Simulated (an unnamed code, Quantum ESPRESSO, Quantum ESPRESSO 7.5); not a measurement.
# honeycomb AlN, 1 layer: biaxial strain by an ASE script

Wanted: deformation of the bands of honeycomb AlN, 1 layer, driven from Python.

Main program and level: Quantum ESPRESSO 7.5; plane-wave DFT, PBE, GBRV ultrasoft pseudopotentials (geometry by the unnamed code with PAW datasets; geometry under PBE).

This is a report of a sequence of runs, with most program output left out.

**1. Starting point**

The cell holds 2 atoms: 1 N and 1 Al. Cell: a = 3.130 Å, b = 3.130 Å, c = 15.000 Å, α = 90.0°, β = 90.0°, γ = 120.0°. It derives from AlN. Vacuum lies along c.

This sheet is a model structure: its symmetry is held, and its stability is not tested here.

**2. Geometry from the unnamed code**

The geometry comes first, from a plane-wave PAW code, so that the later runs on this slab share one structure.

Contents of input.yaml:

```yaml
crystal:
  lattice:
    - [3.13, 0.0, 0.0]
    - [-1.565, 2.7106595138, 0.0]
    - [0.0, 0.0, 15.0]
  atoms:
    - { symbol: "N", position: [0.6666666667, 0.3333333333, 0.5] }
    - { symbol: Al, position: [0.3333333333, 0.6666666667, 0.5] }
kpoints:
  mp_grid: { grid: [12, 12, 1] }
hamiltonian:
  xc: pbe
scf:
  occupations: { method: fermi_dirac, width: 0.05 }
  convergence: { dr2_threshold: 1.0e-08 }
efield:
  axis: 3
  dipole_correction: true
  ramp_position: 0.97
  ramp_width: 0.04
relax:
  f_tol: 0.01
  cell: { fix: [c, alpha, beta] }
output:
  write_potential: true
  write_density: true
  volumetric_format: npy
```

Command:

```console
$ dft run input.yaml --threads 2 --pin off --max-ram 4096MiB --backend cpu --events-out ev --progress --plain --runs-dir out
```

Run time: 1.4 s. Hardware: 2 threads of AMD EPYC 9R45, shared host; peak memory 0.43 GiB; 2.7 s of CPU time.

Little changed from the start: no atom moved by 0.005 Å and no cell edge by 0.1 %.

Read from the output:

| Quantity | Value |
| --- | --- |
| free energy | -923.2335 eV |
| Fermi energy | -1.789 eV |
| gap by band count | 2.904 eV |
| symmetry operations | 6 |
| dipole along the normal | 4.93e-6 e·Å |
| vacuum level at the upper face over a Fermi level inside the gap | 3.832 eV |
| vacuum level at the lower face over a Fermi level inside the gap | 3.832 eV |

**3. Running the series**

Under ESM bc1 levels count from the vacuum, or from the mean of the two vacuum levels where the sheet has a dipole, so band edges at unlike strains can be compared.

Level of this step: plane-wave DFT, PBE, GBRV ultrasoft pseudopotentials (Quantum ESPRESSO 7.5).

Contents of run.py:

```python
import json
import numpy as np
from ase import Atoms
from ase.calculators.espresso import Espresso, EspressoProfile

profile = EspressoProfile(command='mpirun -n 2 pw.x -nk 2', pseudo_dir='../pseudo')
pseudopotentials = {'Al': 'al_pbe_v1.uspp.F.UPF', 'N': 'n_pbe_v1.2.uspp.F.UPF'}
system = {'ecutwfc': 40, 'ecutrho': 200, 'occupations': 'smearing', 'smearing': 'fd', 'degauss': 0.002}


def calculator(name, kpts, **extra):
    data = dict(control=dict(tprnfor=True, verbosity='high', disk_io='none'),
                system=system | extra,
                electrons=dict(conv_thr=1e-09, mixing_beta=0.4, mixing_mode='plain',
                               electron_maxstep=100))
    return Espresso(profile=profile, directory=name, pseudopotentials=pseudopotentials, kpts=kpts, input_data=data)


def centre(atoms):
    z = atoms.positions[:, 2]
    atoms.positions[:, 2] -= (z.max() + z.min()) / 2  # ESM wants the slab about z = 0
    return atoms

sheet = Atoms(
    ['N', 'Al'],
    scaled_positions=[
        [0.6666666667, 0.3333333333, 0.4999997716],
        [0.3333333333, 0.6666666667, 0.5000002284]],
    cell=[
        [3.127064844960, 0.000000000000, 0.000000000000],
        [-1.563532422480, 2.708117595017, 0.000000000000],
        [0.000000000000, 0.000000000000, 15.000000000000]],
    pbc=True)

rows = []
for strain in [-0.03, -0.015, 0.0, 0.015, 0.03]:
    atoms = sheet.copy()
    atoms.set_cell(sheet.cell.array * [[1 + strain], [1 + strain], [1]], scale_atoms=True)
    atoms = centre(atoms)
    atoms.calc = calculator(f's{strain:+.3f}', (12, 12, 1), assume_isolated='esm', esm_bc='bc1', nbnd=8)
    energy = atoms.get_potential_energy()
    levels = np.array([atoms.calc.get_eigenvalues(kpt=i) for i in range(len(atoms.calc.get_ibz_k_points()))])
    top, bottom = levels[:, 3].max(), levels[:, 4].min()
    direct = (levels[:, 4] - levels[:, 3]).min()
    rows.append([strain, energy, top, bottom, direct])
    print(f'strain {strain:+.3f}: E = {energy:.5f} eV, valence top {top:.3f}, conduction bottom {bottom:.3f}, '
          f'gap {bottom - top:.3f}, least direct gap {direct:.3f} eV')

x, energy, top, bottom, direct = np.array(rows).T
area = np.linalg.norm(np.cross(*sheet.cell[:2]))
stiffness = np.polyfit(x, energy, 2)[0] / area * 16.0218  # C11 + C12, heights clamped
print(f'valence and conduction edges move by {np.polyfit(x, top, 1)[0]:.2f} and {np.polyfit(x, bottom, 1)[0]:.2f} eV per unit biaxial strain')
print(f'C11 + C12 with clamped heights: {stiffness:.1f} N/m')
json.dump(dict(rows=rows, stiffness=stiffness), open('result.json', 'w'))
```

Command:

```console
$ OMP_NUM_THREADS=1 python run.py
```

Read from the output:

- biaxial stiffness: 211.1 N/m

Band edge from the vacuum level against biaxial strain:

| biaxial strain (%) | valence top (eV) | conduction bottom (eV) |
| --- | --- | --- |
| -3.00 | -5.33 | -2.19 |
| -1.50 | -5.32 | -2.29 |
| 0.00 | -5.32 | -2.41 |
| 1.50 | -5.31 | -2.54 |
| 3.00 | -5.30 | -2.69 |

The gap by biaxial strain:

| biaxial strain (%) | on the mesh (eV) | least direct (eV) |
| --- | --- | --- |
| -3.00 | 3.15 | 3.73 |
| -1.50 | 3.04 | 3.68 |
| 0.00 | 2.91 | 3.61 |
| 1.50 | 2.77 | 3.52 |
| 3.00 | 2.61 | 3.41 |

The energy over the lowest by biaxial strain:

| biaxial strain (%) | energy over the lowest (meV) |
| --- | --- |
| -3.00 | 115 |
| -1.50 | 29.2 |
| 0.00 | 0 |
| 1.50 | 20.8 |
| 3.00 | 85.4 |

**4. The script: PBE, PseudoDojo norm-conserving**

Level of this step: plane-wave DFT, PBE, PseudoDojo norm-conserving pseudopotentials (Quantum ESPRESSO 7.5).

run.py is the input of step 3 with these lines changed:

```diff
@@ -6,4 +6,4 @@
 profile = EspressoProfile(command='mpirun -n 2 pw.x -nk 2', pseudo_dir='../pseudo')
-pseudopotentials = {'Al': 'al_pbe_v1.uspp.F.UPF', 'N': 'n_pbe_v1.2.uspp.F.UPF'}
-system = {'ecutwfc': 40, 'ecutrho': 200, 'occupations': 'smearing', 'smearing': 'fd', 'degauss': 0.002}
+pseudopotentials = {'Al': 'Al.dojo-sr-pbe-0.4.1-standard.upf', 'N': 'N.dojo-sr-pbe-0.4.1-standard.upf'}
+system = {'ecutwfc': 72, 'ecutrho': 288, 'occupations': 'smearing', 'smearing': 'fd', 'degauss': 0.002}
```

Command:

```console
$ OMP_NUM_THREADS=1 python run.py
```

Read from the output:

* biaxial stiffness: 209.1 N/m

The band edge from the vacuum level by biaxial strain:

| biaxial strain (%) | valence top (eV) | conduction bottom (eV) |
| --- | --- | --- |
| -3.00 | -5.34 | -2.19 |
| -1.50 | -5.33 | -2.29 |
| 0.00 | -5.32 | -2.41 |
| 1.50 | -5.31 | -2.54 |
| 3.00 | -5.30 | -2.69 |

Table of gap by biaxial strain:

| biaxial strain (%) | on the mesh (eV) | least direct (eV) |
| --- | --- | --- |
| -3.00 | 3.15 | 3.74 |
| -1.50 | 3.04 | 3.69 |
| 0.00 | 2.91 | 3.62 |
| 1.50 | 2.76 | 3.52 |
| 3.00 | 2.60 | 3.41 |

The energy over the lowest by biaxial strain:

| biaxial strain (%) | energy over the lowest (meV) |
| --- | --- |
| -3.00 | 109 |
| -1.50 | 26.1 |
| 0.00 | 0 |
| 1.50 | 23.4 |
| 3.00 | 90.2 |

**5. A check by hand**

Under equal strain ε in the plane, E = A (C11 + C12) ε². From the points at ±1.5 %: d²E/dε² = (29.20 + 20.81 − 2 × 0.00) meV / 0.015² = 222 eV, and 222/(2 × 8.468 Å²) × 16.02 = 210 N/m.

**6. What came out**

* C11 + C12, heights clamped, PBE, GBRV ultrasoft: 211 N/m
* gap on the mesh at zero strain, PBE, GBRV ultrasoft: 2.91 eV
* valence top below the vacuum at zero strain, PBE, GBRV ultrasoft: 5.32 eV
* shift of the valence top per unit biaxial strain, PBE, GBRV ultrasoft: 0.6 eV
* shift of the conduction bottom per unit biaxial strain, PBE, GBRV ultrasoft: -8.4 eV
* C11 + C12, heights clamped, PBE, PseudoDojo norm-conserving: 209 N/m
* gap on the mesh at zero strain, PBE, PseudoDojo norm-conserving: 2.91 eV
* valence top below the vacuum at zero strain, PBE, PseudoDojo norm-conserving: 5.32 eV
* shift of the valence top per unit biaxial strain, PBE, PseudoDojo norm-conserving: 0.7 eV
* shift of the conduction bottom per unit biaxial strain, PBE, PseudoDojo norm-conserving: -8.4 eV

The sheet's biaxial stiffness comes to 211 N/m and its gap at zero strain to 2.91 eV (PBE, GBRV ultrasoft). From −3 % to +3 % the gap on the mesh goes from 3.15 to 2.61 eV; it is indirect at every strain. Semilocal gaps are too small.

[Logs are printed without paths, hosts, clocks, repeated set-up lines and the standing remarks that a program may print on its own settings, such as how far it seeks lower states.]

[Hosts, paths, dates, database ids (printed as entryN), source tags and the programs' standing remarks are cut or masked in the printed files.]

[Maps of the electrostatic potential energy from the unnamed code leave out the sawtooth potential of an applied field or a dipole correction, so their vacuum need not be flat; planar profiles and work functions include it.]
